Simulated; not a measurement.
# Simulated STM of Pd(311), part 2 of 3

Wanted: filled- and empty-state images of Pd(311).

Plane-wave DFT, PBE-D3(BJ), built-in PAW (the session's first sound run).

So far, work function, upper face (eV): step 2 (relaxation) 4.88.

## (3) Band densities for the images

This step: plane-wave DFT, PBE-D3(BJ), built-in PAW; Tersoff-Hamann images.

In the Tersoff-Hamann model the current follows the density of the states between the Fermi level and the bias, at the tip's place. That density is a faint tail, so the mesh is dense, empty bands are added and converged tightly, and narrow windows give the spectrum.

File input.yaml:

```yaml
crystal:
  lattice:
    - [2.75064538, 0.0, 0.0]
    - [-1.37532269, 4.56142933, 0.0]
    - [0.0, 0.0, 25.2101539129]
  atoms:
    - { symbol: Pd, position: [0.81818182, 0.63636364, 0.3371657321] }
    - { symbol: Pd, position: [0.09090909, 0.18181818, 0.3836898086] }
    - { symbol: Pd, position: [0.364507247, 0.7291127398, 0.4305272024] }
    - { symbol: Pd, position: [0.637377066, 0.2748832467, 0.477661181] }
    - { symbol: Pd, position: [0.9105802252, 0.8203218271, 0.5243223298] }
    - { symbol: Pd, position: [0.1830882686, 0.3650477258, 0.5703214366] }
    - { symbol: Pd, position: [0.4579457879, 0.9153504016, 0.6200707742] }
    - { symbol: Pd, position: [0.7279505316, 0.4546564139, 0.662032273] }
kpoints:
  mp_grid: { grid: [22, 14, 1] }
hamiltonian:
  xc: pbe
  dispersion: d3bj
scf:
  occupations: { method: fermi_dirac, width: 0.05 }
  convergence: { dr2_threshold: 1.0e-09 }
  n_extra_bands: 18
efield:
  axis: 3
  dipole_correction: true
  ramp_position: 0.97
  ramp_width: 0.06
output:
  band_densities:
    - { e_range: [-0.2, 0] }
    - { e_range: [-0.7, 0] }
    - { e_range: [-1.5, 0] }
    - { e_range: [0, 0.2] }
    - { e_range: [0, 0.7] }
    - { e_range: [0, 1.5] }
    - { e_range: [-2.0, -1.8] }
    - { e_range: [-1.8, -1.6] }
    - { e_range: [-1.6, -1.4] }
    - { e_range: [-1.4, -1.2] }
    - { e_range: [-1.2, -1.0] }
    - { e_range: [-1.0, -0.8] }
    - { e_range: [-0.8, -0.6] }
    - { e_range: [-0.6, -0.4] }
    - { e_range: [-0.4, -0.2] }
    - { e_range: [0.2, 0.4] }
    - { e_range: [0.4, 0.6] }
    - { e_range: [0.6, 0.8] }
    - { e_range: [0.8, 1.0] }
    - { e_range: [1.0, 1.2] }
    - { e_range: [1.2, 1.4] }
    - { e_range: [1.4, 1.6] }
    - { e_range: [1.6, 1.8] }
    - { e_range: [1.8, 2.0] }
  band_residual_tolerance: 0.0001
  dos: { projected: true, e_range: [-5, 4] }
  write_potential: true
  write_density: true
  volumetric_format: npy
```

Run with:

```bash
dft run input.yaml --threads 4 --pin off --max-ram 6144MiB --backend cpu --events-out ev --progress --plain --runs-dir out
```

Numbers of over 12 decimals in the logs are rounded to 6 here.

The log of the run:

```text
[...]
Crystal: 8 atoms, lattice volume = 316.309 Å³
Basis set: ecut = 420 eV, 6171 PW (Γ)
Bands: 90, of which v1, the nominal top of the filled ones, is band 72 counted from 1 (71 counted from 0)
Symmetry: 1 space group operations
[...]
k-points: 156 of 308 (time reversal used)
[...]
SCF iter   1: F=—  HF=-55784.376012 eV  |F-HF|=—  |Δ(HF+E_count)|=         —  Δρ=1.04e-2  dr2=2.28e0  ethr=1.77e-3  p=-0.004 e·Å  D=-2.28e-3 V/Å  ΔV_dip=0.06 eV  dr2_dipole=1.05e-2  V_vac-E_F(+/−)=4.66/4.61 eV  ⟨swp⟩=8.4  Hψ=64033  notcnv=0  defer=569
[...]
SCF iter  14: F=-55784.327290 eV  HF=-55784.327290 eV  |F-HF|=5.09e-10  |Δ(HF+E_count)|=  3.27e-10  Δρ=2.70e-7  dr2=4.86e-10  ethr=1.00e-12  p=-0.003 e·Å  D=-1.78e-3 V/Å  ΔV_dip=0.04 eV  dr2_dipole=1.38e-14  V_vac-E_F(+/−)=4.92/4.87 eV  ⟨swp⟩=18.0  Hψ=64750  notcnv=0
SCF 1 converged in 14 iterations: F = -55784.327290 eV  dr2 = 4.86e-10
[...]
WARN: The output density's exchange-correlation potential varies sharply where the density is thin. Do not read a vacuum level from v_tot or v_xc, or from such a field of the output density. On a cell that repeats whose density bears no net charge and no dipole along the vacuum's axis use v_es (v_loc + v_h of the components); under efield.dipole_correction with no amplitude use v_es + v_field, which holds any externa [...]
SCF converged after 14 iterations
Free energy (F): -55784.327290 eV
[...]
Internal energy: -55784.171501 eV  (E = F + TS)
E sigma→0 (E₀):  -55784.249395 eV
Entropy (-TS):   -0.155789 eV (-19.474 meV/atom)
Fermi energy:    4.314066 eV
Dipole field:    D = -0.001781 V/Å  (p = -0.003114 e·Å, saw-weighted, corrected)
Work function:   Φ+ = 4.9171 eV   Φ− = 4.8722 eV
[...]
--- Band table (eV; the first three rows and the last of 156) ---
  k-point 0: bands = [... 68 lower, 3.8168, 3.9639, 3.9804, 4.1699, 4.2873, 4.2923, 4.3791, 4.7627, ... 14 higher]
  k-point 1: bands = [... 68 lower, 3.7929, 3.8910, 3.9981, 4.2085, 4.2519, 4.3202, 4.3819, 4.7710, ... 14 higher]
  k-point 2: bands = [... 68 lower, 3.7372, 3.8185, 3.9837, 4.1958, 4.2791, 4.3506, 4.3883, 4.7974, ... 14 higher]
  k-point 155: bands = [... 68 lower, 4.3058, 4.3784, 4.5569, 4.6296, 6.0773, 6.7801, 7.0531, 7.5237, ... 14 higher]
--- Band densities, each state counted as filled ---
  window                                       electrons  max residual (eV)  cut levels
  e_range: [-0.2, 0]                            4.616883             5.0e-6           0
  e_range: [-0.7, 0]                           13.681818             5.0e-6           0
  e_range: [-1.5, 0]                           27.006494             5.0e-6           0
  e_range: [0, 0.2]                             2.863636             1.2e-5           0
  e_range: [0, 0.7]                             4.396104             4.8e-5           0
  e_range: [0, 1.5]                             6.084416             5.0e-5           0
  e_range: [-2, -1.8]                           2.915584             2.6e-6           0
  e_range: [-1.8, -1.6]                         3.409091             2.9e-6           0
  e_range: [-1.6, -1.4]                         3.350649             3.1e-6           0
  e_range: [-1.4, -1.2]                         2.837662             3.0e-6           0
  e_range: [-1.2, -1]                           3.597403             3.0e-6           0
  e_range: [-1, -0.8]                           3.253247             3.1e-6           0
  e_range: [-0.8, -0.6]                         3.785714             3.1e-6           0
  e_range: [-0.6, -0.4]                         3.675325             3.0e-6           0
  e_range: [-0.4, -0.2]                         3.389610             3.0e-6           0
  e_range: [0.2, 0.4]                           0.876623             1.3e-5           0
  e_range: [0.4, 0.6]                           0.376623             4.8e-5           0
  e_range: [0.6, 0.8]                           0.500000             3.4e-5           0
  e_range: [0.8, 1]                             0.441558             3.0e-5           0
  e_range: [1, 1.2]                             0.441558             4.7e-5           0
  e_range: [1.2, 1.4]                           0.350649             3.3e-5           0
  e_range: [1.4, 1.6]                           0.467532             5.0e-5           0
  e_range: [1.6, 1.8]                           0.448052             3.2e-5           0
  e_range: [1.8, 2]                             0.422078             3.8e-5           0
```

The job ended after 2.2 min (4 threads of Intel Xeon Platinum 8488C (Sapphire Rapids), shared host; peak memory 4.1 GiB).

Numbers from this step:

```
energy at zero smearing        : -55784.2494 eV
work function, upper face      : 4.917 eV
work function, lower face      : 4.872 eV
dipole along the normal        : -0.003114 e·Å
decay constant at -0.2 V       : 1.222 Å⁻¹
decay constant at -0.7 V       : 1.260 Å⁻¹
decay constant at -1.5 V       : 1.279 Å⁻¹
decay constant at +0.2 V       : 1.197 Å⁻¹
decay constant at +0.7 V       : 1.103 Å⁻¹
decay constant at +1.5 V       : 1.075 Å⁻¹
step between the vacuum levels : 0.04491 eV
```

Tip height over the top atom over a1 and a2. Constant current at the density 3.392e-06 e/Å^3, sample bias +0.2 V.

Ten even steps from '_' (3.82 Å) to '@' (4.13 Å):
```
________________________________________
..............________..................
------::::::::::::::::::::::------------
++++========================++++++++++++
******************************##########
%%%%%%##############%%%%%%%%%%%%%%%%%%%%
@@@@@@%%%%%%%%%%%%@@@@@@@@@@@@@@@@@@@@@@
@@@@@@@@@@@@@@@@@@@@@@@@@@@@@@@@@@@@@@@@
@@@@@@@@@@@@@@@@@@@@@@@@@@@@@@@@@@@@@@@@
%%%%%%%%%%%%%%%%%%@@@@@@@@@@@@@@@@@@@@%%
####################%%%%%%%%%%%%%%######
****************************************
========================================
::::::::::::::::::::::::::::::::::::::::
........................................
________________________________________
```
Columns: a1 from 0 to 0.95; rows upwards: a2 from 0 to 0.938.

Tip height over the top atom over a1 and a2. Constant current at the density 2.094e-05 e/Å^3, sample bias +0.7 V.

Values in Å, 12 rows by 16 columns, each cell a mean:
```
3.86 3.86 3.86 3.86 3.86 3.86 3.86 3.86 3.86 3.86 3.86 3.86 3.86 3.86 3.86 3.86
3.90 3.90 3.90 3.90 3.90 3.89 3.89 3.89 3.89 3.89 3.90 3.90 3.90 3.90 3.90 3.90
3.96 3.96 3.95 3.95 3.95 3.95 3.95 3.95 3.95 3.95 3.95 3.96 3.96 3.96 3.96 3.96
4.03 4.02 4.02 4.02 4.02 4.02 4.02 4.02 4.02 4.02 4.03 4.03 4.03 4.03 4.03 4.03
4.07 4.07 4.07 4.06 4.06 4.06 4.06 4.06 4.07 4.07 4.07 4.07 4.08 4.08 4.07 4.07
4.10 4.09 4.09 4.09 4.09 4.09 4.09 4.09 4.10 4.10 4.10 4.10 4.10 4.10 4.10 4.10
4.10 4.09 4.09 4.09 4.09 4.09 4.10 4.10 4.10 4.10 4.10 4.11 4.10 4.10 4.10 4.10
4.07 4.07 4.07 4.07 4.07 4.07 4.07 4.08 4.08 4.08 4.08 4.08 4.08 4.08 4.08 4.08
4.03 4.03 4.03 4.03 4.03 4.03 4.04 4.04 4.04 4.04 4.04 4.04 4.04 4.04 4.04 4.03
3.96 3.96 3.96 3.96 3.97 3.97 3.97 3.97 3.97 3.97 3.97 3.97 3.97 3.97 3.97 3.97
3.91 3.91 3.91 3.91 3.91 3.91 3.91 3.91 3.91 3.91 3.91 3.91 3.91 3.91 3.91 3.91
3.87 3.87 3.87 3.87 3.87 3.87 3.87 3.87 3.87 3.87 3.87 3.87 3.87 3.87 3.87 3.87
```
Columns: a1 from 0 to 0.95; rows upwards: a2 from 0 to 0.938.

Tip height over the top atom over a1 and a2. Constant current at the density 5.340e-06 e/Å^3, sample bias -0.2 V.

Ten even steps from '_' (3.75 Å) to '@' (4.16 Å):
```
________________________________________
..........__________________............
--::::::::::::::::::::::::::::::--------
================================++++++++
**********++++++++++********************
%%########################%%%%%%%%%%%%%%
%%%%%%%%%%%%%%%%%%%%%%%%@@@@@@@@@@@@@@@@
@@@@@@@@%%%%%%@@@@@@@@@@@@@@@@@@@@@@@@@@
@@@@@@@@@@@@@@@@@@@@@@@@@@@@@@@@@@@@@@@@
@@%%%%%%%%%%%%%%@@@@@@@@@@@@@@@@@@@@@@@@
%%##########%%%%%%%%%%%%%%%%%%%%%%%%%%%%
****************####################****
++++++++++++++++++++++++++++++++++++++++
----------------------------------------
........................................
________________________________________
```
Columns: a1 from 0 to 0.95; rows upwards: a2 from 0 to 0.938.

Tip height over the top atom over a1 and a2. Constant current at the density 5.709e-04 e/Å^3, sample bias -0.7 V.

Ten even steps from '0' (1.96 Å) to '9' (2.77 Å):
```
00000000000000000000
11111000000000111111
33322222112222233333
55444433334444555555
66665555555666677777
87776666677778888888
88887777788889999999
98888888889999999999
98888888899999999999
88888888899999999999
87777778888999998888
66666677778888887777
55555556666666666655
33333444445555444433
11112222233333222211
00000001111111000000
```
Columns: a1 from 0 to 0.95; rows upwards: a2 from 0 to 0.938.

Density over a1 and a2. Constant height 4 Å over the top atom, sample bias -1.5 V.

Ten even steps from '_' (1.37 × 1e-5 e/Å³) to '@' (3.05 × 1e-5 e/Å³):
```
________________________________________
________________________________________
........................................
::::::::::::::::::::::::::::::::--------
========================================
****************************************
%%####################%%%%%%%%%%%%%%%%%%
@@%%%%%%%%%%%%%%%%%%@@@@@@@@@@@@@@@@@@@@
@@@@%%%%%%%%%%@@@@@@@@@@@@@@@@@@@@@@@@@@
%%%%%%%%%%%%%%%%%%%%@@@@@@@@@@@@@@@@@@%%
####################%%%%%%%%%%%%%%######
++++++++++++++************************++
==------================================
::::::::::::::::::::::::::::::::::::::::
______..................................
________________________________________
```
Columns: a1 from 0 to 0.95; rows upwards: a2 from 0 to 0.938.

Table of local density of states 4 A over the top atom by energy, zero at the Fermi level; values in e/(Å³ eV):

| energy (eV) | mean over the cell | over Pd (atom 8) |
| --- | --- | --- |
| -1.90 | 2.3e-6 | 3.2e-6 |
| -1.70 | 3.8e-6 | 4.8e-6 |
| -1.50 | 5.1e-6 | 6.2e-6 |
| -1.30 | 5.3e-6 | 6.7e-6 |
| -1.10 | 7.8e-6 | 1.0e-5 |
| -0.90 | 1.5e-5 | 1.9e-5 |
| -0.70 | 2.3e-5 | 3.4e-5 |
| -0.50 | 1.6e-5 | 2.2e-5 |
| -0.30 | 1.1e-5 | 1.6e-5 |
| -0.10 | 2.7e-5 | 4.1e-5 |
| 0.10 | 1.7e-5 | 2.3e-5 |
| 0.30 | 1.4e-5 | 1.8e-5 |
| 0.50 | 5.0e-5 | 6.2e-5 |
| 0.70 | 4.0e-5 | 5.3e-5 |
| 0.90 | 5.5e-5 | 6.9e-5 |
| 1.10 | 4.6e-5 | 6.0e-5 |
| 1.30 | 3.3e-5 | 4.2e-5 |
| 1.50 | 5.6e-5 | 7.0e-5 |
| 1.70 | 3.3e-5 | 4.3e-5 |
| 1.90 | 5.6e-5 | 7.1e-5 |

States from 0 to 0.2 eV. Table of planar mean of the window's density by height over the top atom:

| height over the top atom (Å) | planar mean of the window's density (e/Å³) |
| --- | --- |
| 1.50 | 0.00105 |
| 1.75 | 6.1e-4 |
| 2.00 | 3.5e-4 |
| 2.25 | 2.0e-4 |
| 2.50 | 1.1e-4 |
| 2.75 | 6.4e-5 |
| 3.00 | 3.6e-5 |
| 3.25 | 2.0e-5 |
| 3.50 | 1.1e-5 |
| 3.75 | 6.2e-6 |
| 4.00 | 3.4e-6 |
| 4.25 | 1.9e-6 |
| 4.50 | 1.0e-6 |
| 4.75 | 5.5e-7 |
| 5.00 | 3.0e-7 |
| 5.25 | 1.6e-7 |
| 5.50 | 8.9e-8 |
| 5.75 | 4.8e-8 |
| 6.00 | 2.6e-8 |
| 6.25 | 1.4e-8 |
| 6.50 | 7.9e-9 |
| 6.75 | 4.3e-9 |
| 7.00 | 2.4e-9 |

Projected DOS per atom over height of the atomic layer and energy from the Fermi level. Layers: Pd Pd Pd Pd Pd Pd Pd Pd from below.

Ten even steps from '_' (0.01 states/eV) to '@' (3.11 states/eV), each cell a mean:
```
________________
________________
________________
________________
________________
________________
________________
________________
________________
++++++++++++++++
%%##****##**####
@@##======++##@@
%%++++++++++++##
%%**++====++**##
%%**========**%%
##****####****##
**##**####++##**
==**++++++++**++
::++======++==--
::++##====**++--
..==####**%%==::
__::==****++..__
```
Columns: height of the atomic layer (Å) from 8.5 to 16.7 (not evenly spaced); rows upwards: energy from the Fermi level (eV) from -4.97 to 3.92.

Band density in the ca plane at fractional y = 0.182, with atoms of Pd within 0.2 Å of it.

Values in Å⁻³, 5 rows by 16 columns, each cell a mean:
```
0.00 0.00 0.00 0.05 0.09 0.01 0.05 0.01 0.01 0.01 0.00 0.00 0.00 0.00 0.00 0.00
0.00 0.00 0.00 0.01 0.01 0.03 0.20 0.03 0.00 0.00 0.01 0.01 0.00 0.00 0.00 0.00
0.00 0.00 0.00 0.01 0.02 0.03 0.15 0.03 0.00 0.01 0.00 0.01 0.00 0.00 0.00 0.00
0.00 0.00 0.00 0.07 0.13 0.01 0.03 0.01 0.02 0.01 0.00 0.00 0.00 0.00 0.00 0.00
0.00 0.00 0.00 0.10 0.21 0.01 0.00 0.00 0.04 0.03 0.00 0.00 0.00 0.00 0.00 0.00
```
Columns run along c (16.0 Å, from fractional 0.23 to 0.86 of the cell), rows up along a (2.8 Å). Atoms in or near the plane, at fractional coordinates: Pd at (0.38, 0.09).

Band density in the ca plane at fractional y = 0.182, with atoms of Pd within 0.2 Å of it.

Values in units of 1e-1 Å⁻³, 5 rows by 16 columns, each cell a mean:
```
0.0 0.0 0.1 1.6 2.8 0.3 1.5 0.3 0.4 0.3 0.1 0.2 0.1 0.0 0.0 0.0
0.0 0.0 0.1 0.2 0.3 0.7 5.4 1.0 0.1 0.2 0.2 0.3 0.1 0.0 0.0 0.0
0.0 0.0 0.1 0.4 0.6 0.6 4.4 0.8 0.1 0.2 0.2 0.3 0.1 0.0 0.0 0.0
0.0 0.0 0.1 2.4 4.3 0.3 0.8 0.2 0.6 0.4 0.1 0.1 0.1 0.0 0.0 0.0
0.0 0.0 0.2 4.2 7.7 0.4 0.1 0.1 0.9 0.6 0.1 0.1 0.0 0.0 0.0 0.0
```
Columns run along c (16.0 Å, from fractional 0.23 to 0.86 of the cell), rows up along a (2.8 Å). Atoms in or near the plane, at fractional coordinates: Pd at (0.38, 0.09).

Band density in the ca plane at fractional y = 0.182, with atoms of Pd within 0.2 Å of it.

Ten steps, logarithmic in the rise over the least value, from '0' (0.0 Å⁻³) to '9' (1.8 Å⁻³), each cell a mean:
```
00000012468886324553213454221122210000000000
00000011245653236876322332222223211000000000
00000001223321147987521112222233321000000000
00000001223321147987521112222233321000000000
00000011245653236875322333222222211000000000
00000012468886324553213454321122210000000000
00000012579997411221113565321111110000000000
00000012579997411221113565321111110000000000
```
Columns run along c (16.0 Å, from fractional 0.23 to 0.86 of the cell), rows up along a (2.8 Å). Atoms in or near the plane, at fractional coordinates: Pd at (0.38, 0.09).

By hand: a state at energy E under a flat barrier decays with κ = 0.512 √(barrier in eV) Å⁻¹. For the window at +0.2 V the mean barrier is 4.92 − (+0.10) = 4.82 eV, so κ = 1.12 Å⁻¹ for states at the zone centre; the fit gives 1.20 Å⁻¹. It is larger, as for states with momentum along the surface, which decay faster.

Over the biases and setpoints the corrugation runs from 0.25 to 0.96 Å.

[end of part 2 of 3]

[Logs are printed without paths, hosts, clocks, repeated set-up lines and the standing remarks that a program may print on its own settings, such as how far it seeks lower states.]

[Hosts, paths, dates, database ids (printed as entryN), source tags and the programs' standing remarks are cut or masked in the printed files.]
